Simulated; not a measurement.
# Quasiparticle gap of Y2CF2 (MXene monolayer)

Wanted: the fundamental gap of Y2CF2 (MXene monolayer) with a many-body correction, and what it costs.

Main program and level: unnamed code; PBE, then G0W0 on it, plane waves, PAW.

### 1. Starting point

The cell holds 5 atoms: 1 C, 2 Y and 2 F. Its edges and angles: a = 3.560 Å, b = 3.560 Å, c = 36.200 Å, α = 90.0°, β = 90.0°, γ = 120.0°. It derives from C1F2Y2. Vacuum lies along c.

The start is a generated structure, not a measured one. The default PAW set here is soft_2. Its files were made with PBE. The Coulomb interaction is cut off across the vacuum.

### 2. Relaxation

A relaxation at this level of theory: leftover forces would pass straight into the levels.

This step: DFT, PBE-D3(BJ), plane waves, PAW.

Input file input.yaml:

```yaml
crystal:
  lattice:
    - [3.56, 0.0, 0.0]
    - [-1.78, 3.0830504375, 0.0]
    - [0.0, 0.0, 36.2]
  atoms:
    - { symbol: C, position: [0.0, 0.0, 0.5] }
    - { symbol: "Y", position: [0.3333333333, 0.6666666667, 0.5359116022] }
    - { symbol: "Y", position: [0.6666666667, 0.3333333333, 0.4640883978] }
    - { symbol: F, position: [0.6666666667, 0.3333333333, 0.5621546961] }
    - { symbol: F, position: [0.3333333333, 0.6666666667, 0.4378453039] }
  periodic: [true, true, false]
kpoints:
  mp_grid: { grid: [9, 9, 1] }
hamiltonian:
  xc: pbe
  dispersion: d3bj
scf:
  occupations: { method: fermi_dirac, width: 0.02 }
relax:
  f_tol: 0.01
  max_steps: 100
  cell: {}
```

The run is started by

```
dft run input.yaml --threads 4 --pin off --max-ram 17510MiB --backend cpu --events-out ev --progress --plain --runs-dir out
```

Numbers of over 12 decimals in the logs are rounded to 6 here.

Log:

```text
Engine: dft, aarch64-unknown-linux-gnu
Pseudopotentials: kind: paw
Pseudopotential: C, paw, valence charge 4, recommended cutoff 420 eV (normal), C.paw
Pseudopotential: Y, paw, valence charge 11, recommended cutoff 420 eV (normal), Y.paw
Pseudopotential: F, paw, valence charge 7, recommended cutoff 420 eV (normal), F.paw
Functional definition: PBE
  parameter kappa = 0.804
  parameter beta = 0.066725
  exchange = pbe_x(kappa = kappa, mu = beta*pi^2/3)
  correlation = pbe_c(beta = beta)
Crystal: 5 atoms, lattice volume = 397.319 Å³
Basis set: ecut = 420 eV, 7663 PW (Γ), exchange–correlation on 48×48×486 points (8 copies of the dense FFT grid, shifted against one another)
Bands: 25, of which v1, the nominal top of the filled ones, is band 20 counted from 1 (19 counted from 0)
Symmetry: 12 space group operations
Space group: P-3m1 (ITA 164), of the structure as read, at distance tolerance 7.4e-5 Å
k-points: 12 of 81
Non-local potential: C, projectors of the file, l = 0: 2, l = 1: 2, l = 2: 1
Non-local potential: Y, projectors of the file, l = 0: 3, l = 1: 2, l = 2: 2, l = 3: 1
Non-local potential: F, projectors of the file, l = 0: 2, l = 1: 2, l = 2: 1
PAW form: soft (Blöchl's): semilocal exchange-correlation on the pseudo side does not see the compensation charge
PAW one-centre angular grid: C, 110 points (default); XC on 64 Gauss nodes
PAW one-centre angular grid: Y, 590 points (default); XC on 64 Gauss nodes
PAW one-centre angular grid: F, 110 points (default); XC on 64 Gauss nodes
Initial density: superposition of atomic densities (neutral atoms: chi_scale 0, normalization atom), corrected by the library's trained network
Initial wavefunctions: pseudopotential atomic-orbital guess
Functional: x = pbe(κ = 0.804, μ = 0.219515), c = pbe(β = 0.066725)
SCF iter   1: F=—  HF=-9571.752568 eV  |F-HF|=—  |Δ(HF+E_count)|=         —  Δρ=2.28e-3  dr2=1.94e-2  ethr=1.77e-3  ⟨swp⟩=11.0  Hψ=2113  notcnv=0
preconditioner: auto → Resta (q_TF=auto, 1.861 Å⁻¹)  ε∞=1.5  [insulator: Δε(μ)=1.453 eV  Ē_g=14.576 eV  σ=0.020 eV  W_gap=1.00  n_scr=20 (ndim 8)  ℏωp=10.5 eV  f_vac=0.796  D(μ)=0.00/eV (n_scr^D=0)  ε∞_Penn≈1.5  vacuum switching on, ρ_ref=1.5e-2 e/Å³]
SCF iter   2: F=—  HF=-9571.751452 eV  |F-HF|=—  |Δ(HF+E_count)|=   1.12e-3  Δρ=1.16e-3  dr2=5.07e-3  ethr=4.86e-5  ⟨swp⟩=5.2  Hψ=839  notcnv=0  defer=12
SCF iter   3: F=—  HF=-9571.751350 eV  |F-HF|=—  |Δ(HF+E_count)|=   1.02e-4  Δρ=5.91e-4  dr2=1.52e-3  ethr=1.27e-5  ⟨swp⟩=2.3  Hψ=478  notcnv=0  defer=12
SCF iter   4: F=—  HF=-9571.751217 eV  |F-HF|=—  |Δ(HF+E_count)|=   1.33e-4  Δρ=1.80e-4  dr2=1.16e-4  ethr=3.80e-6  ⟨swp⟩=2.9  Hψ=524  notcnv=0  defer=12
SCF iter   5: F=—  HF=-9571.751231 eV  |F-HF|=—  |Δ(HF+E_count)|=   1.44e-5  Δρ=7.34e-5  dr2=1.61e-5  ethr=2.90e-7  ⟨swp⟩=3.1  Hψ=634  notcnv=0  defer=12
SCF iter   6: F=—  HF=-9571.751304 eV  |F-HF|=—  |Δ(HF+E_count)|=   7.24e-5  Δρ=1.72e-5  dr2=8.03e-7  ethr=4.02e-8  ⟨swp⟩=3.4  Hψ=679  notcnv=0  defer=12
SCF iter   7: F=-9571.751307 eV  HF=-9571.751307 eV  |F-HF|=2.43e-8  |Δ(HF+E_count)|=   3.44e-6  Δρ=4.87e-6  dr2=5.11e-8  ethr=2.50e-10  ⟨swp⟩=5.2  Hψ=1712  notcnv=0
SCF 1 converged in 7 iterations: F = -9571.751307 eV  dr2 = 5.11e-8
  greatest PAW one-centre occupation: 0.993 electrons in one spin orbital (limit 2), on the Y atom at site 2 (counted from 0), in its partial waves of l = 0
relax step   1: F+E_penalty+E_count = -9571.75130700 eV  Δ(F+E_penalty+E_count) = +0.000e0 eV  max|allowed force component| = 1.559e0 eV/Å  Δτ_max = 0.0000 Å  P = +5.578 N/m  Ω = 397.319 Å³  fix = [c, alpha, beta]  reactions: c +0.000 N/m  (7 SCF iters, dr2 threshold 1.00e-7 eV, accepted)
[...]
relax step   2: F+E_penalty+E_count = -9572.13321178 eV  Δ(F+E_penalty+E_count) = -3.819e-1 eV  max|allowed force component| = 7.061e-1 eV/Å  Δτ_max = 0.1946 Å  P = +0.455 N/m  Ω = 400.453 Å³  energy of the carried Pulay correction = -1.337e-3 eV  fix = [c, alpha, beta]  reactions: c +0.000 N/m  (8 SCF iters, dr2 threshold 5.00e-7 eV, accepted)
[...]
relax step   3: F+E_penalty+E_count = -9572.16036048 eV  Δ(F+E_penalty+E_count) = -2.715e-2 eV  max|allowed force component| = 8.834e-1 eV/Å  Δτ_max = 0.1321 Å  P = -0.985 N/m  Ω = 398.582 Å³  energy of the carried Pulay correction = -5.401e-4 eV  fix = [c, alpha, beta]  reactions: c -0.000 N/m  (7 SCF iters, dr2 threshold 5.00e-7 eV, accepted)
[...]
relax step   4: F+E_penalty+E_count = -9572.20076922 eV  Δ(F+E_penalty+E_count) = -4.041e-2 eV  max|allowed force component| = 6.400e-2 eV/Å  Δτ_max = 0.0330 Å  P = +0.101 N/m  Ω = 395.197 Å³  energy of the carried Pulay correction = +9.108e-4 eV  fix = [c, alpha, beta]  reactions: c +0.000 N/m  (7 SCF iters, dr2 threshold 5.00e-7 eV, accepted)
[...]
relax step   5: F+E_penalty+E_count = -9572.20045922 eV  Δ(F+E_penalty+E_count) = +3.100e-4 eV  max|allowed force component| = 2.149e-2 eV/Å  Δτ_max = 0.0092 Å  P = -0.200 N/m  Ω = 396.771 Å³  energy of the carried Pulay correction = +2.349e-4 eV  fix = [c, alpha, beta]  reactions: c -0.000 N/m  (6 SCF iters, dr2 threshold 2.56e-7 eV, accepted)
[...]
relax step   6: F+E_penalty+E_count = -9572.20087745 eV  Δ(F+E_penalty+E_count) = -4.182e-4 eV  max|allowed force component| = 7.375e-3 eV/Å  Δτ_max = 0.0011 Å  P = -0.030 N/m  Ω = 396.113 Å³  energy of the carried Pulay correction = +5.172e-4 eV  fix = [c, alpha, beta]  reactions: c -0.000 N/m  (5 SCF iters, dr2 threshold 4.74e-8 eV, accepted)
[...]
relax step   7: F+E_penalty+E_count = -9572.20039745 eV  Δ(F+E_penalty+E_count) = +4.800e-4 eV  max|allowed force component| = 7.426e-3 eV/Å  Δτ_max = 0.0000 Å  P = -0.036 N/m  Ω = 396.113 Å³  fix = [c, alpha, beta]  reactions: c -0.000 N/m  stress off target by 3.63e-2 N/m on what of the cell is left free  SCF on the basis re-selected at this cell (its energy is not comparable with the rows above)  (6 SCF iters)
basis re-selected at this cell: Δ(F+E_penalty+E_count) = +4.800e-4 eV, ΔP = -0.006 N/m vs the last step (what re-selecting the basis moved, of the pressure what is left beyond the Pulay correction that the steps carried, after the strain that the cell walked since its last selection, with what the two solves' SCF thresholds leave and, on support functions, any second-order correction that the steps lacked; it is no m [...]
SCF converged after 6 iterations
Free energy (F): -9572.200397 eV
Harris-Foulkes:  -9572.200397 eV  (|F-HF|=2.36e-11)
Internal energy: -9572.200397 eV  (E = F + TS)
E sigma→0 (E₀):  -9572.200397 eV
Fermi energy:    -3.717388 eV
--- Per-component energies (eV) ---
  E_band       = -781.628909
  E_kinetic    = 1114.375392
  E_local      = -93530.082083  (includes V_loc(G=0)·N_el)
  E_nonlocal   = 272.408144
  E_hartree    = 46136.289115
  E_xc         = -557.734144
  E_vxc        = -666.683598  (∫ρ·V_xc dr)
  E_paw        = -6150.187345  (= ΣΔE_a)
  E_vpaw       = -244.229102  (= ΣTr[D̂ρ^β])
  E_aug_tail   = 0.004139  (compensation charges beyond the density's cutoff)
  E_ewald      = 43143.488281
  E_disp       = -0.761897  (pairwise vdW)
  E_smearing   = -0.000000  (= −TS)
  E_closure    = -0.000000  (closes the sum)
  Σ components = -9572.200397   (vs F -9572.200397, Δ=0.00e0)
--- Forces (eV/Å), atoms counted from 1 ---
  atom   1  C      0.00000000    -0.00000000     0.00000000
  atom   2  Y      0.00000000    -0.00000000    -0.00742629
  atom   3  Y      0.00000000     0.00000000     0.00742629
  atom   4  F     -0.00000000    -0.00000000    -0.00113529
  atom   5  F     -0.00000000     0.00000000     0.00113529
  max |Σ_I F_I| component: 1.73e-18 eV/Å
--- 2D stress c σ (N/m, compression-positive) ---
       -0.036295       0.000000      -0.000000
        0.000000      -0.036295       0.000000
       -0.000000       0.000000      -0.000000
  P = ½ c Tr σ = -0.0363 N/m
--- Relaxed structure (6 steps of the walk, 6 accepted, 1 SCFs on fresh bases) ---
  F+E_penalty+E_count = -9572.20039745 eV   max|allowed force component| = 7.426e-3 eV/Å   (the final SCF, on the basis selected at the relaxed cell)
  cell:  # Å, volume = 396.1126 Å³
    - [3.554592, 0, 0]
    - [-1.777296, 3.078367, 0]
    - [0, 0, 36.2]
  atoms:
    - { symbol: C, position: [0, 0, 0.5] }
    - { symbol: Y, position: [0.333333, 0.666667, 0.537878] }
    - { symbol: Y, position: [0.666667, 0.333333, 0.462122] }
    - { symbol: F, position: [0.666667, 0.333333, 0.570358] }
    - { symbol: F, position: [0.333333, 0.666667, 0.429642] }
```

Run time: 15 s. Hardware: 4 threads of Arm Neoverse V1, shared host; peak memory 0.7 GiB; 52 s of CPU time.

The steps of the relaxation:

```csv
step,energy less that of the first step (eV),largest force component (eV/Å),volume (Å³)
1,0.0000,1.5595,397.32
2,-0.3819,0.7061,400.45
3,-0.4091,0.8834,398.58
4,-0.4495,0.0640,395.20
5,-0.4492,0.0215,396.77
6,-0.4496,0.0074,396.11
7*,-0.4491,0.0074,396.11
```

Relaxation steps marked * repeat the geometry before them on a plane-wave basis chosen anew for their cell, so energy and pressure can jump there.

The run keeps the 12 symmetry operations that it works with, so distortions that break them were not tested.

```csv
cell as run,before,after,change
a (Å),3.560,3.555,-0.2 %
b (Å),3.560,3.555,-0.2 %
```

The atoms that moved most (Å, along periodic axes as changes of fractional coordinates times the final cell, across vacuum about the mean position):

```csv
atom,dx,dy,dz,length
F4,0.000,0.000,0.297,0.297
F5,0.000,0.000,-0.297,0.297
Y3,0.000,0.000,-0.071,0.071
Y2,0.000,0.000,0.071,0.071
```

The relaxed structure:

```
C Y F
1.0
     3.55459    0.00000    0.00000
    -1.77730    3.07837    0.00000
     0.00000    0.00000   36.20000
C Y F
1 2 2
Direct
  0.00000 0.00000 0.50000
  0.33333 0.66667 0.53788
  0.66667 0.33333 0.46212
  0.66667 0.33333 0.57036
  0.33333 0.66667 0.42964
```

### 3. Bands along the symmetry lines

The cheap functional maps the bands first; the places of the edges decide which points the dearer methods must see.

This step: DFT, PBE, plane waves, PAW.

The cell differs from the one that the last finished run ended in (c 36.200 → 33.400 Å).

Input file input.yaml:

```yaml
crystal:
  lattice:
    - [3.5545917742, 0.0, 0.0]
    - [-1.7772958871, 3.0783667766, 0.0]
    - [0.0, 0.0, 33.4]
  atoms:
    - { symbol: C, position: [0.0, 0.0, 0.5] }
    - { symbol: "Y", position: [0.3333333333, 0.6666666667, 0.5410538645] }
    - { symbol: "Y", position: [0.6666666667, 0.3333333333, 0.4589461355] }
    - { symbol: F, position: [0.6666666667, 0.3333333333, 0.5762566794] }
    - { symbol: F, position: [0.3333333333, 0.6666666667, 0.4237433206] }
  periodic: [true, true, false]
kpoints:
  mp_grid: { grid: [6, 6, 1] }
  band_path:
    path:
      - [0, 0, 0]
      - [0.5, 0, 0]
      - [0.3333333333333, 0.3333333333333, 0]
      - [0, 0, 0]
    npoints: 10
hamiltonian:
  xc: pbe
scf:
  occupations: { method: fermi_dirac, width: 0.02 }
  n_extra_bands: 5
output:
  eigenvalues: true
  forces: true
  stress: true
  write_density: true
  write_potential: true
  elf: true
  volumetric_format: npy
```

Log:

```text
[...]
Crystal: 5 atoms, lattice volume = 365.474 Å³
Basis set: ecut = 420 eV, 7053 PW (Γ), exchange–correlation on 48×48×450 points (8 copies of the dense FFT grid, shifted against one another)
Bands: 25, of which v1, the nominal top of the filled ones, is band 20 counted from 1 (19 counted from 0)
Symmetry: 12 space group operations
[...]
k-points: 7 of 36
[...]
SCF iter   1: F=—  HF=-9571.437868 eV  |F-HF|=—  |Δ(HF+E_count)|=         —  Δρ=2.20e-3  dr2=1.70e-2  ethr=1.77e-3  ⟨swp⟩=10.3  Hψ=1192  notcnv=0
[...]
SCF iter   8: F=-9571.433520 eV  HF=-9571.433520 eV  |F-HF|=2.36e-8  |Δ(HF+E_count)|=   6.82e-8  Δρ=3.53e-6  dr2=3.74e-8  ethr=2.50e-10  ⟨swp⟩=22.0  Hψ=1871  notcnv=0
SCF 1 converged in 8 iterations: F = -9571.433520 eV  dr2 = 3.74e-8
[...]
NSCF: frozen V_eff on 31 k-points
WARN: The output density's exchange-correlation potential varies sharply where the density is thin. Do not read a vacuum level from v_tot or v_xc, or from such a field of the output density. On a cell that repeats whose density bears no net charge and no dipole along the vacuum's axis use v_es (v_loc + v_h of the components); under efield.dipole_correction with no amplitude use v_es + v_field, which holds any externa [...]
SCF converged after 8 iterations
Free energy (F): -9571.433520 eV
[...]
Internal energy: -9571.433520 eV  (E = F + TS)
E sigma→0 (E₀):  -9571.433520 eV
Fermi energy:    -3.726457 eV
[...]
--- Forces (eV/Å), atoms counted from 1 ---
  atom   1  C      0.00000000    -0.00000000     0.00000000
  atom   2  Y      0.00000000    -0.00000000     0.03271082
  atom   3  Y      0.00000000     0.00000000    -0.03271082
  atom   4  F     -0.00000000    -0.00000000     0.02861566
  atom   5  F     -0.00000000     0.00000000    -0.02861566
  max |Σ_I F_I| component: 9.25e-18 eV/Å
--- 2D stress c σ (N/m, compression-positive) ---
        1.191875       0.000000       0.000000
       -0.000000       1.191875       0.000000
        0.000000       0.000000       0.000000
  P = ½ c Tr σ = 1.1919 N/m
--- Band table (eV; the first three rows and the last of 7) ---
  k-point 0: bands = [... 16 lower, -9.8753, -5.7819, -4.2782, -4.2782, -1.4489 (-1.4489°), -1.2826, -1.1060, -1.1060, ... 1 higher]
  k-point 1: bands = [... 16 lower, -9.7822, -5.4891, -4.9437, -4.3607, -1.8944, -1.1502 (-1.1502°), -0.8653, -0.6843, ... 1 higher]
  k-point 2: bands = [... 16 lower, -9.8803, -5.6837, -5.0486, -4.4366, -2.8112, -0.4437, 0.1353 (0.1354°), 0.2582, ... 1 higher]
  k-point 6: bands = [... 16 lower, -9.8062, -5.5146, -5.5146, -4.9005, -1.2727, -0.2888, -0.2888, 0.3844, ... 1 higher]
  ° read free of the cell's end (the report's vacuum.weakly_bound_levels)
```

Wall time 3.4 s (4 threads); peak memory 0.65 GiB.

The column dr2 measures how far the density is from self-consistency, as an energy; F and HF (Harris–Foulkes) agree once it is small.

This step gave:

```yaml
filled_bands: 20
gap: 1.111 eV
valence_top_at: Γ
conduction_bottom_at: M
least_direct_gap: 1.277 eV
cell_height: 33.4 Å
thickness_between_outer_atoms: 5.094 Å
ionisation_potential_top_face: 4.278 eV
electron_affinity_top_face: 3.168 eV
```

The gap is indirect, with the least direct gap 0.17 eV higher.

The electronic bands at the labelled points (eV, zero at the top of the highest nominally filled band):

```csv
point,band 17,band 18,band 19,band 20,band 21,band 22,band 23,band 24
Γ,-5.60,-1.50,0.00,0.00,2.83,3.00,3.17,3.17
halfway,-5.56,-1.15,-0.92,-0.13,1.88,3.42,3.86,3.99
M,-5.53,-1.59,-0.63,-0.17,1.11,4.33,4.89,5.08
halfway,-5.52,-1.50,-0.73,-0.62,1.99,4.23,4.50,4.82
K,-5.53,-1.24,-1.24,-0.62,3.01,3.99,3.99,4.66
halfway,-5.57,-1.14,-0.89,-0.45,2.64,2.65,3.94,4.10
Γ,-5.60,-1.50,0.00,0.00,2.83,3.00,3.17,3.17
```

Valence density in the ca plane at fractional y = 0.333, with atoms of Y and F within 0.2 Å of it. It is the smooth field of the valence electrons, not physical close to the nuclei.

Values in units of 1e0 e/Å³, 5 rows by 16 columns, each cell a mean:
```
0.0 0.0 0.0 0.0 0.0 0.0 0.0 0.1 1.4 0.8 0.2 0.1 1.2 0.4 0.0 0.0
0.0 0.0 0.0 0.0 0.0 0.0 0.0 0.2 3.0 2.0 0.1 0.2 6.9 1.8 0.0 0.0
0.0 0.0 0.0 0.0 0.0 0.0 0.0 0.1 1.5 0.9 0.1 0.1 1.4 0.4 0.0 0.0
0.0 0.0 0.0 0.0 0.0 0.0 0.0 0.1 0.2 0.2 0.3 0.3 0.1 0.0 0.0 0.0
0.0 0.0 0.0 0.0 0.0 0.0 0.0 0.1 0.1 0.2 0.3 0.3 0.1 0.0 0.0 0.0
```
Columns run along c (16.0 Å, from fractional 0.20 to 0.68 of the cell), rows up along a (3.6 Å). Atoms in or near the plane, at fractional coordinates: Y at (0.46, 0.67), F at (0.58, 0.67).

Electrostatic potential energy in the ca plane at fractional y = 0.333, with atoms of Y and F within 0.2 Å of it. With pseudopotentials it is smooth inside the atoms' cores, unlike the true potential.

Values in eV, 5 rows by 16 columns, each cell a mean:
```
  0   0   0   0   0  -2 -15 -35  -9  -3  -6 -13   0   0   0   0
  0   0   0   0   0  -3 -27 -48 -19  -2 -13 -42  -1   0   0   0
  0   0   0   0   0  -2 -15 -37 -10  -3  -6 -15   0   0   0   0
  0   0   0   0   0  -1  -4  -6  -2  -7 -11  -3   0   0   0   0
  0   0   0   0   0  -1  -4  -6  -2  -7 -12  -3   0   0   0   0
```
Columns run along c (16.0 Å, from fractional 0.24 to 0.72 of the cell; values clipped at the 3rd and 97th percentile), rows up along a (3.6 Å). Atoms in or near the plane, at fractional coordinates: Y at (0.46, 0.67), F at (0.58, 0.67).

(Continued in part 2 of 2.)

[Paths, hosts, dates, memory and timing lines, banners, echoed tables and standing remarks are left out of the program output.]

[Logs are printed without paths, hosts, clocks, repeated set-up lines and the standing remarks that a program may print on its own settings, such as how far it seeks lower states.]

[Runs of the session that timed out or met a known fault of the program may be left out.]

[Cells called generated may have been cut or substituted from an entry of the Crystallography Open Database or the Materials Project.]

[Hosts, paths, dates, database ids (printed as entryN), source tags and the programs' standing remarks are cut or masked in the printed files.]
